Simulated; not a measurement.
# NbGa2 in the AlB2 type: lattice stability ahead of a resistivity run

The plan: relax NbGa2 in the AlB2 type, check its phonons, and, if the lattice is stable, compute its Eliashberg function and ρ(T).

Program: an electronic-structure code. Level of theory: DFT PBEsol, scalar-relativistic, plane waves, PAW; PAW set soft_1. Results are calculated unless marked as measured.

The structure was built from a prototype and need not be the compound's stable phase.

## (1) Starting point

Symmetry: P6/mmm, No. 191, hexagonal system. The conventional cell has a = 3.976 Å, b = 3.976 Å, c = 4.175 Å, α = 90.00°, β = 90.00°, γ = 120.00°. Nearest to Nb lie 12 Ga at 3.10 Å. Nearest to Ga lie 3 Ga at 2.30 Å and 6 Nb at 3.10 Å. Farther neighbours are not listed.

## (2) Rough relaxation

Large forces or a large pressure at the start call for a first relaxation with loose thresholds.

Contents of input.yaml:

```yaml
crystal:
  lattice:
    - [3.9763, 0.0, 0.0]
    - [-1.98815, 3.44358, 0.0]
    - [0.0, 0.0, 4.17511]
  atoms:
    - { symbol: Nb, position: [0.0, 0.0, 0.0] }
    - { symbol: Ga, position: [0.33333333, 0.66666667, 0.5] }
    - { symbol: Ga, position: [0.66666667, 0.33333333, 0.5] }
kpoints:
  mp_grid: { grid: [6, 6, 6] }
hamiltonian:
  xc: pbesol
  pseudopotentials: { kind: paw, paw: { folder: soft_1 }, xc_functional: pbe }
scf:
  occupations: { method: gaussian, width: 0.1 }
output:
  forces: true
  stress: true
  eigenvalues: true
relax:
  adjacent_minimum: "off"
  f_tol: 0.05
  max_steps: 80
  cell: { stress_tol: 0.5 }
```

Run with:

```sh
> dft run input.yaml --threads 4 --pin off --max-ram 12288MiB --backend cpu --events-out ev --progress --plain --runs-dir out
```

Numbers of over 12 decimals in the logs are rounded to 6 here.

The program printed:

```text
The last accepted step is kept in <dir> (removed where the run ends without a failure and the disk answers)
Engine: dft, aarch64-unknown-linux-gnu
Pseudopotentials: kind: paw
Pseudopotential: Nb, paw, valence charge 13, recommended cutoff 420 eV (normal), soft_1/Nb.paw
Pseudopotential: Ga, paw, valence charge 13, recommended cutoff 420 eV (normal), soft_1/Ga.paw
Functional definition: PBEsol
  exchange = pbesol_x
  correlation = pbesol_c
Crystal: 3 atoms, lattice volume = 57.169 Å³
Basis set: ecut = 420 eV, 1117 PW (Γ), exchange–correlation on 54×54×60 points (8 copies of the dense FFT grid, shifted against one another)
Bands: 24, of which v1, the nominal top of the filled ones, is band 20 counted from 1 (19 counted from 0)
Symmetry: 24 space group operations
Space group: P6/mmm (ITA 191), of the structure as read, at distance tolerance 3.9e-5 Å
k-points: 28 of 216
Non-local potential: Nb, projectors of the file, l = 0: 3, l = 1: 2, l = 2: 2, l = 3: 1
Non-local potential: Ga, projectors of the file, l = 0: 2, l = 1: 2, l = 2: 3, l = 3: 1
PAW form: soft (Blöchl's): semilocal exchange-correlation on the pseudo side does not see the compensation charge
PAW frozen core: Nb, regenerated for the run's functional, and the local potential with it (the file was generated under x = pbe(κ = 0.804, μ = 0.219515), c = pbe(β = 0.066725))
PAW frozen core: Ga, regenerated for the run's functional, and the local potential with it (the file was generated under x = pbe(κ = 0.804, μ = 0.219515), c = pbe(β = 0.066725))
PAW one-centre angular grid: Nb, 590 points (default); XC on 64 Gauss nodes
PAW one-centre angular grid: Ga, 590 points (default); XC on 64 Gauss nodes
Initial density: superposition of atomic densities (chi_scale 0.1, normalization cell, long waves kept (reshape's long-wave potential 0.00 eV rms))
Initial wavefunctions: pseudopotential atomic-orbital guess
Functional: x = pbesol(κ = 0.804, μ = 0.123457), c = pbesol(β = 0.046)
SCF iter   1: F=—  HF=-11981.799670 eV  |F-HF|=—  |Δ(HF+E_count)|=         —  Δρ=6.51e-2  dr2=4.57e0  ethr=3.10e-3  ⟨swp⟩=5.6  Hψ=2862  notcnv=0
preconditioner: auto → Kerker (q_TF=auto, 2.560 Å⁻¹)  [metal: Δε(μ)=0.045 eV  Ē_g=12.977 eV  σ=0.100 eV  W_gap=0.24  n_scr=20 (ndim 8)  ℏωp=27.3 eV  f_vac=0.000  D(μ)=3.50/eV (n_scr^D=28)]
SCF iter   2: F=—  HF=-11980.898218 eV  |F-HF|=—  |Δ(HF+E_count)|=   9.01e-1  Δρ=2.97e-2  dr2=6.07e-1  ethr=3.10e-3  ⟨swp⟩=2.3  Hψ=1463  notcnv=0  defer=6
SCF iter   3: F=—  HF=-11980.817095 eV  |F-HF|=—  |Δ(HF+E_count)|=   8.11e-2  Δρ=1.03e-2  dr2=3.84e-2  ethr=1.56e-3  ⟨swp⟩=2.1  Hψ=896  notcnv=0  defer=6
SCF iter   4: F=—  HF=-11980.815946 eV  |F-HF|=—  |Δ(HF+E_count)|=   1.15e-3  Δρ=6.37e-3  dr2=1.01e-2  ethr=9.85e-5  ⟨swp⟩=2.1  Hψ=1429  notcnv=0  defer=4
SCF iter   5: F=—  HF=-11980.814119 eV  |F-HF|=—  |Δ(HF+E_count)|=   1.83e-3  Δρ=8.30e-4  dr2=3.06e-4  ethr=2.60e-5  ⟨swp⟩=2.0  Hψ=1009  notcnv=0  defer=4
SCF iter   6: F=—  HF=-11980.814179 eV  |F-HF|=—  |Δ(HF+E_count)|=   6.02e-5  Δρ=2.62e-4  dr2=6.09e-5  ethr=7.86e-7  ⟨swp⟩=2.0  Hψ=1192  notcnv=0  defer=4
SCF iter   7: F=—  HF=-11980.814170 eV  |F-HF|=—  |Δ(HF+E_count)|=   9.03e-6  Δρ=7.15e-5  dr2=4.08e-6  ethr=1.56e-7  ⟨swp⟩=2.0  Hψ=754  notcnv=0  defer=4
SCF iter   8: F=—  HF=-11980.814169 eV  |F-HF|=—  |Δ(HF+E_count)|=   8.25e-7  Δρ=1.58e-5  dr2=1.96e-7  ethr=1.05e-8  ⟨swp⟩=2.0  Hψ=803  notcnv=0  defer=4
SCF iter   9: F=-11980.814169 eV  HF=-11980.814169 eV  |F-HF|=8.53e-9  |Δ(HF+E_count)|=   3.48e-9  Δρ=7.03e-6  dr2=2.40e-8  ethr=2.56e-10  ⟨swp⟩=4.8  Hψ=2353  notcnv=0
SCF 1 converged in 9 iterations: F = -11980.814169 eV  dr2 = 2.40e-8
  greatest PAW one-centre occupation: 0.997 electrons in one spin orbital (limit 2), on the Nb atom at site 0 (counted from 0), in its partial waves of l = 0
relax step   1: F+E_penalty+E_count = -11980.81416911 eV  Δ(F+E_penalty+E_count) = +0.000e0 eV  max|allowed force component| = 2.005e-17 eV/Å  Δτ_max = 0.0000 Å  P = -11.255 GPa  Ω = 57.169 Å³  (9 SCF iters, dr2 threshold 1.00e-7 eV, accepted)
Crystal: 3 atoms, lattice volume = 54.057 Å³
Basis set: ecut = 420 eV, 1057 PW (Γ), exchange–correlation on 54×54×60 points (8 copies of the dense FFT grid, shifted against one another)
Initial density: handed on by an earlier stage of this run
Initial wavefunctions: those handed on with the density
iter 1 solved again at ethr=1.26e-5 eV; its pass at ethr=3.10e-3 eV (dr2=4.91e-3 eV) is discarded
SCF iter   1: F=—  HF=-11981.262467 eV  |F-HF|=—  |Δ(HF+E_count)|=         —  Δρ=4.06e-3  dr2=4.83e-3  ethr=1.26e-5  ⟨swp⟩=1.5  Hψ=4111  notcnv=0
preconditioner: auto → Kerker (q_TF=auto, 2.584 Å⁻¹)  [metal: Δε(μ)=0.010 eV  Ē_g=13.156 eV  σ=0.100 eV  W_gap=0.05  n_scr=20 (ndim 8)  ℏωp=28.1 eV  f_vac=0.000  D(μ)=2.80/eV (n_scr^D=20)]
SCF iter   2: F=—  HF=-11981.262147 eV  |F-HF|=—  |Δ(HF+E_count)|=   3.20e-4  Δρ=2.51e-3  dr2=1.85e-3  ethr=1.24e-5  ⟨swp⟩=1.0  Hψ=672  notcnv=0
SCF iter   3: F=—  HF=-11981.262109 eV  |F-HF|=—  |Δ(HF+E_count)|=   3.84e-5  Δρ=5.68e-4  dr2=1.67e-4  ethr=4.75e-6  ⟨swp⟩=2.0  Hψ=1023  notcnv=0
SCF iter   4: F=—  HF=-11981.261989 eV  |F-HF|=—  |Δ(HF+E_count)|=   1.20e-4  Δρ=1.73e-4  dr2=6.75e-6  ethr=4.29e-7  ⟨swp⟩=2.0  Hψ=1136  notcnv=0
SCF iter   5: F=—  HF=-11981.261996 eV  |F-HF|=—  |Δ(HF+E_count)|=   6.97e-6  Δρ=4.16e-5  dr2=6.10e-7  ethr=1.73e-8  ⟨swp⟩=2.0  Hψ=1108  notcnv=0
SCF iter   6: F=-11981.261996 eV  HF=-11981.261996 eV  |F-HF|=2.87e-8  |Δ(HF+E_count)|=   4.40e-8  Δρ=9.16e-6  dr2=4.78e-8  ethr=7.69e-10  ⟨swp⟩=6.6  Hψ=3211  notcnv=0
SCF 2 converged in 6 iterations: F = -11981.261996 eV  dr2 = 4.78e-8
relax step   2: F+E_penalty+E_count = -11981.26199590 eV  Δ(F+E_penalty+E_count) = -4.478e-1 eV  max|allowed force component| = 6.939e-18 eV/Å  Δτ_max = 0.0000 Å  P = -8.683 GPa  Ω = 54.057 Å³  energy of the carried Pulay correction = +5.106e-4 eV  (6 SCF iters, dr2 threshold 3.00e-7 eV, accepted)
Crystal: 3 atoms, lattice volume = 51.277 Å³
Basis set: ecut = 420 eV, 1021 PW (Γ), exchange–correlation on 54×54×60 points (8 copies of the dense FFT grid, shifted against one another)
iter 1 solved again at ethr=1.70e-5 eV; its pass at ethr=3.10e-3 eV (dr2=6.63e-3 eV) is discarded
SCF iter   1: F=—  HF=-11981.628438 eV  |F-HF|=—  |Δ(HF+E_count)|=         —  Δρ=3.47e-3  dr2=6.79e-3  ethr=1.70e-5  ⟨swp⟩=1.9  Hψ=4728  notcnv=0
preconditioner: auto → Kerker (q_TF=auto, 2.607 Å⁻¹)  [metal: Δε(μ)=0.051 eV  Ē_g=13.389 eV  σ=0.100 eV  W_gap=0.28  n_scr=20 (ndim 8)  ℏωp=28.9 eV  f_vac=0.000  D(μ)=2.54/eV (n_scr^D=20)]
SCF iter   2: F=—  HF=-11981.627364 eV  |F-HF|=—  |Δ(HF+E_count)|=   1.07e-3  Δρ=2.19e-3  dr2=2.79e-3  ethr=1.70e-5  ⟨swp⟩=1.1  Hψ=675  notcnv=0
SCF iter   3: F=—  HF=-11981.626722 eV  |F-HF|=—  |Δ(HF+E_count)|=   6.42e-4  Δρ=5.27e-4  dr2=1.63e-4  ethr=7.16e-6  ⟨swp⟩=2.0  Hψ=1085  notcnv=0
SCF iter   4: F=—  HF=-11981.626617 eV  |F-HF|=—  |Δ(HF+E_count)|=   1.05e-4  Δρ=2.71e-4  dr2=3.36e-5  ethr=4.17e-7  ⟨swp⟩=3.8  Hψ=1601  notcnv=0
SCF iter   5: F=—  HF=-11981.626610 eV  |F-HF|=—  |Δ(HF+E_count)|=   6.80e-6  Δρ=7.72e-5  dr2=4.27e-6  ethr=8.61e-8  ⟨swp⟩=2.0  Hψ=1080  notcnv=0
SCF iter   6: F=—  HF=-11981.626609 eV  |F-HF|=—  |Δ(HF+E_count)|=   1.15e-6  Δρ=2.34e-5  dr2=4.73e-7  ethr=1.09e-8  ⟨swp⟩=2.7  Hψ=1144  notcnv=0
SCF iter   7: F=-11981.626609 eV  HF=-11981.626609 eV  |F-HF|=3.56e-8  |Δ(HF+E_count)|=   8.42e-8  Δρ=7.01e-6  dr2=5.08e-8  ethr=7.69e-10  ⟨swp⟩=6.9  Hψ=3141  notcnv=0
SCF 3 converged in 7 iterations: F = -11981.626609 eV  dr2 = 5.08e-8
relax step   3: F+E_penalty+E_count = -11981.62660921 eV  Δ(F+E_penalty+E_count) = -3.646e-1 eV  max|allowed force component| = 2.467e-17 eV/Å  Δτ_max = 0.0000 Å  P = -5.366 GPa  Ω = 51.277 Å³  energy of the carried Pulay correction = +9.906e-4 eV  (7 SCF iters, dr2 threshold 3.00e-7 eV, accepted)
[...]
relax step   4: F+E_penalty+E_count = -11981.89548027 eV  Δ(F+E_penalty+E_count) = -2.689e-1 eV  max|allowed force component| = 3.701e-17 eV/Å  Δτ_max = 0.0000 Å  P = -3.774 GPa  Ω = 49.589 Å³  energy of the carried Pulay correction = +1.286e-3 eV  (6 SCF iters, dr2 threshold 3.00e-7 eV, accepted)
[...]
relax step   5: F+E_penalty+E_count = -11982.03341602 eV  Δ(F+E_penalty+E_count) = -1.379e-1 eV  max|allowed force component| = 1.850e-17 eV/Å  Δτ_max = 0.0000 Å  P = +0.650 GPa  Ω = 47.350 Å³  energy of the carried Pulay correction = +1.702e-3 eV  (7 SCF iters, dr2 threshold 3.00e-7 eV, accepted)
[...]
relax step   6: F+E_penalty+E_count = -11982.05377915 eV  Δ(F+E_penalty+E_count) = -2.036e-2 eV  max|allowed force component| = 6.939e-18 eV/Å  Δτ_max = 0.0000 Å  P = +0.961 GPa  Ω = 46.972 Å³  energy of the carried Pulay correction = +1.765e-3 eV  (7 SCF iters, dr2 threshold 3.00e-7 eV, accepted)
[...]
relax step   7: F+E_penalty+E_count = -11982.05467006 eV  Δ(F+E_penalty+E_count) = -8.909e-4 eV  max|allowed force component| = 3.238e-17 eV/Å  Δτ_max = 0.0000 Å  P = -0.047 GPa  Ω = 47.297 Å³  energy of the carried Pulay correction = +1.701e-3 eV  (4 SCF iters, dr2 threshold 3.00e-7 eV, accepted)
Basis set: ecut = 420 eV, 911 PW (Γ), exchange–correlation on 60×60×48 points (8 copies of the dense FFT grid, shifted against one another)
Initial wavefunctions: pseudopotential atomic-orbital guess (no wavefunctions were taken with the density)
iter 1 solved again at ethr=1.94e-8 eV; its pass at ethr=3.10e-3 eV (dr2=7.58e-6 eV) is discarded
SCF iter   1: F=—  HF=-11982.053679 eV  |F-HF|=—  |Δ(HF+E_count)|=         —  Δρ=4.87e-4  dr2=7.53e-6  ethr=1.94e-8  ⟨swp⟩=2.8  Hψ=4697  notcnv=0
preconditioner: auto → Kerker (q_TF=auto, 2.642 Å⁻¹)  [metal: Δε(μ)=0.063 eV  Ē_g=16.967 eV  σ=0.100 eV  W_gap=0.34  n_scr=20 (ndim 8)  ℏωp=32.8 eV  f_vac=0.000  D(μ)=2.84/eV (n_scr^D=26)]
SCF iter   2: F=—  HF=-11982.053683 eV  |F-HF|=—  |Δ(HF+E_count)|=   3.99e-6  Δρ=2.81e-4  dr2=5.89e-6  ethr=1.93e-8  ⟨swp⟩=2.0  Hψ=952  notcnv=0
SCF iter   3: F=—  HF=-11982.053684 eV  |F-HF|=—  |Δ(HF+E_count)|=   1.13e-6  Δρ=4.04e-5  dr2=2.17e-7  ethr=1.51e-8  ⟨swp⟩=2.0  Hψ=1010  notcnv=0
SCF iter   4: F=—  HF=-11982.053686 eV  |F-HF|=—  |Δ(HF+E_count)|=   1.71e-6  Δρ=1.67e-5  dr2=3.14e-8  ethr=5.56e-10  ⟨swp⟩=2.0  Hψ=1112  notcnv=0
SCF iter   5: F=—  HF=-11982.053686 eV  |F-HF|=—  |Δ(HF+E_count)|=   7.81e-8  Δρ=3.22e-6  dr2=2.64e-9  ethr=7.69e-12  ⟨swp⟩=3.0  Hψ=2847  notcnv=0
SCF iter   6: F=-11982.053686 eV  HF=-11982.053686 eV  |F-HF|=6.18e-11  |Δ(HF+E_count)|=   3.30e-9  Δρ=9.36e-7  dr2=1.45e-10  ethr=6.78e-12  ⟨swp⟩=4.0  Hψ=2306  notcnv=0
SCF 8 converged in 6 iterations: F = -11982.053686 eV  dr2 = 1.45e-10
relax step   8: F+E_penalty+E_count = -11982.05368598 eV  Δ(F+E_penalty+E_count) = +9.841e-4 eV  max|allowed force component| = 2.776e-17 eV/Å  Δτ_max = 0.0000 Å  P = -0.060 GPa  Ω = 47.297 Å³  stress off target by 1.11e-1 GPa  SCF on the basis re-selected at this cell (its energy is not comparable with the rows above)  (6 SCF iters)
basis re-selected at this cell: Δ(F+E_penalty+E_count) = +9.841e-4 eV, ΔP = -0.013 GPa vs the last step (what re-selecting the basis moved, of the pressure what is left beyond the Pulay correction that the steps carried, after the strain that the cell walked since its last selection, with what the two solves' SCF thresholds leave and, on support functions, any second-order correction that the steps lacked; it is no measure of the basis error at this ecutwfc). The dense FFT grid was sized anew with the basis: this SCF ran on 30×30×24 points, the steps before it on 27×27×30, so part of this shift can come from that change (see relax.cell in the input reference). [rest of the remark cut]
SCF converged after 6 iterations
Free energy (F): -11982.053686 eV
Harris-Foulkes:  -11982.053686 eV  (|F-HF|=6.18e-11)
Internal energy: -11982.039476 eV  (E = F + TS)
E sigma→0 (E₀):  -11982.046581 eV
Entropy (-TS):   -0.014210 eV (-4.737 meV/atom)
Fermi energy:    15.551273 eV
--- Per-component energies (eV) ---
  E_band       = -50.856249
  E_kinetic    = 599.454742
  E_local      = -2929.512651  (includes V_loc(G=0)·N_el)
  E_nonlocal   = -85.265082
  E_hartree    = 1806.888436
  E_xc         = -292.192268
  E_vxc        = -314.794785  (∫ρ·V_xc dr)
  E_paw        = -6931.450589  (= ΣΔE_a)
  E_vpaw       = -934.515231  (= ΣTr[D̂ρ^β])
  E_aug_tail   = -0.000328  (compensation charges beyond the density's cutoff)
  E_ewald      = -4151.876404
  E_core_change = 1.914668  (= ΣΔE_core)
  E_smearing   = -0.014210  (= −TS)
  E_closure    = -0.000000  (closes the sum)
  Σ components = -11982.053686   (vs F -11982.053686, Δ=0.00e0)
--- Forces (eV/Å), atoms counted from 1 ---
  atom   1  Nb    -0.00000000    -0.00000000     0.00000000
  atom   2  Ga     0.00000000    -0.00000000     0.00000000
  atom   3  Ga     0.00000000     0.00000000     0.00000000
  max |Σ_I F_I| component: 6.94e-18 eV/Å
--- Stress (GPa, compression-positive) ---
       -0.033917       0.000000       0.000000
        0.000000      -0.033917       0.000000
        0.000000       0.000000      -0.110854
  P = ⅓ Tr σ = -0.0596 GPa (-0.596 kbar)
--- Band table (eV; the first three rows and the last of 28) ---
  k-point 0: bands = [... 16 lower, 11.9710, 13.1681, 15.2594, 16.5082, 16.5082, 17.5821, 18.0492, 18.0492]
  k-point 1: bands = [... 16 lower, 12.3606, 12.9166, 15.1354, 15.1354, 15.6123, 16.2968, 19.4258, 19.4258]
  k-point 2: bands = [... 16 lower, 13.4744, 13.4744, 13.8900, 13.8900, 16.6963, 17.2945, 17.4810, 17.4810]
  k-point 27: bands = [... 16 lower, 12.1714, 12.2109, 12.2109, 16.1390, 17.4813, 17.4813, 17.6715, 17.6715]
--- Relaxed structure (7 steps of the walk, 7 accepted, 1 SCFs on fresh bases) ---
  F+E_penalty+E_count = -11982.05368598 eV   max|allowed force component| = 2.776e-17 eV/Å   (the final SCF, on the basis selected at the relaxed cell)
  cell:  # Å, volume = 47.2975 Å³
    - [4.108340, 0, 0.0]
    - [-2.054170, 3.557926, 0.0]
    - [0.0, 0.0, 3.235749]
  atoms:
    - { symbol: Nb, position: [0, 0, 0.0] }
    - { symbol: Ga, position: [0.333333, 0.666667, 0.500000] }
    - { symbol: Ga, position: [0.666667, 0.333333, 0.500000] }
```

Wall time 6.4 s (4 threads of Arm Neoverse V2, shared host); peak memory 0.35 GiB.

Relaxation path:

```tsv
step	energy less that of the first step (eV)	largest force component (eV/Å)	pressure (GPa)	volume (Å³)
1	0.0000	0.0000	-11.26	57.17
2	-0.4478	0.0000	-8.68	54.06
3	-0.8124	0.0000	-5.37	51.28
4	-1.0813	0.0000	-3.77	49.59
5	-1.2192	0.0000	0.65	47.35
6	-1.2396	0.0000	0.96	46.97
7	-1.2405	0.0000	-0.05	47.30
8*	-1.2395	0.0000	-0.06	47.30
```

Relaxation steps marked * repeat the geometry before them on a plane-wave basis chosen anew for their cell, so energy and pressure can jump there.

The run keeps the 24 symmetry operations that it works with, so distortions that break them were not tested.

```tsv
cell as run	before	after	change
a (Å)	3.976	4.108	+3.3 %
b (Å)	3.976	4.108	+3.3 %
c (Å)	4.175	3.236	-22.5 %
volume (Å³/atom)	19.06	15.77	-17.3 %
```

Final coordinates:

```
Nb Ga
1.0
     4.10834    0.00000    0.00000
    -2.05417    3.55793    0.00000
     0.00000    0.00000    3.23575
Nb Ga
1 2
Direct
  0.00000 0.00000 0.00000
  0.33333 0.66667 0.50000
  0.66667 0.33333 0.50000
```

This step gave:

| Property | Result |
| --- | --- |
| pressure | -0.05956 GPa |
| volume per atom | 15.77 Å³/atom |
| metallic on mesh | yes |
| gap on the k-mesh | 0 eV |

The largest force is now zero by symmetry and the largest stress component 0.11 GPa.

## (3) Relaxation

The structure is brought to rest under this functional.

input.yaml, the sections that differ from step 2:

```yaml
crystal:
  lattice:
    - [4.108339624, 0.0, 0.0]
    - [-2.054169812, 3.5579264817, 0.0]
    - [0.0, 0.0, 3.235748633]
  atoms:
    - { symbol: Nb, position: [0.0, 0.0, 0.0] }
    - { symbol: Ga, position: [0.3333333333, 0.6666666667, 0.5] }
    - { symbol: Ga, position: [0.6666666667, 0.3333333333, 0.5] }
kpoints:
  mp_grid: { grid: [9, 9, 10] }
relax:
  adjacent_minimum: "off"
  f_tol: 0.005
  max_steps: 80
  cell: { stress_tol: 0.05 }
# hamiltonian, scf, output: as in step 2
```

The program printed:

```text
[the first part of the log is left out]
  E_paw        = -6931.493522  (= ΣΔE_a)
  E_vpaw       = -934.620683  (= ΣTr[D̂ρ^β])
  E_aug_tail   = -0.000322  (compensation charges beyond the density's cutoff)
  E_ewald      = -4149.786168
  E_core_change = 1.914668  (= ΣΔE_core)
  E_smearing   = -0.011987  (= −TS)
  E_closure    = 0.000000  (closes the sum)
  Σ components = -11982.055301   (vs F -11982.055301, Δ=0.00e0)
[...]
--- Stress (GPa, compression-positive) ---
       -0.022457      -0.000000      -0.000000
        0.000000      -0.022457      -0.000000
       -0.000000      -0.000000       0.030392
  P = ⅓ Tr σ = -0.0048 GPa (-0.048 kbar)
--- Band table (eV; the first three rows and the last of 72) ---
[...]
--- Relaxed structure (4 steps of the walk, 3 accepted, 1 SCFs on fresh bases) ---
[...]
cell:  # Å, volume = 47.3033 Å³
    - [4.099564, 0.0, 0.0]
    - [-2.049782, 3.550327, 0.0]
    - [0.0, 0.0, 3.250013]
  atoms:
    - { symbol: Nb, position: [0, 0, 0.0] }
    - { symbol: Ga, position: [0.333333, 0.666667, 0.5] }
    - { symbol: Ga, position: [0.666667, 0.333333, 0.5] }
```

It took 5.8 s on 4 threads; peak memory 0.4 GiB; 21 s of CPU time.

The steps of the relaxation:

```tsv
step	energy less that of the first step (eV)	largest force component (eV/Å)	pressure (GPa)	volume (Å³)
1	0.0000	0.0000	-0.08	47.30
2	-0.0001	0.0000	-0.16	47.34
3	0.0000	0.0000	0.29	47.24
4	-0.0003	0.0000	0.00	47.30
5	-0.0003	0.0000	0.00	47.30
```

The log counts 1 steps on a newly chosen plane-wave basis, not all of them marked here; energy and pressure can jump at such steps. Relaxation step 3 was tried and not accepted.

```tsv
conventional cell, symmetrised	before	after	change
a (Å)	4.108	4.100	-0.2 %
b (Å)	4.108	4.100	-0.2 %
c (Å)	3.236	3.250	+0.4 %
volume (Å³/atom)	15.77	15.77	+0.0 %
```

Final coordinates:

```xyz
3
Lattice="4.0996 0.0000 0.0000 -2.0498 3.5503 0.0000 0.0000 0.0000 3.2500" Properties=species:S:1:pos:R:3 pbc="T T T"
Nb    0.0000    0.0000    0.0000
Ga    0.0000    2.3669    1.6250
Ga    2.0498    1.1834    1.6250
```

This step gave:

```
pressure : -0.004841 GPa
```

The largest force is now zero by symmetry and the largest stress component 0.030 GPa.

[end of part 1 of 3]

[Logs are printed without paths, hosts, clocks, repeated set-up lines and the standing remarks that a program may print on its own settings, such as how far it seeks lower states.]

[Hosts, paths, dates, database ids (printed as entryN), source tags and the programs' standing remarks are cut or masked in the printed files.]
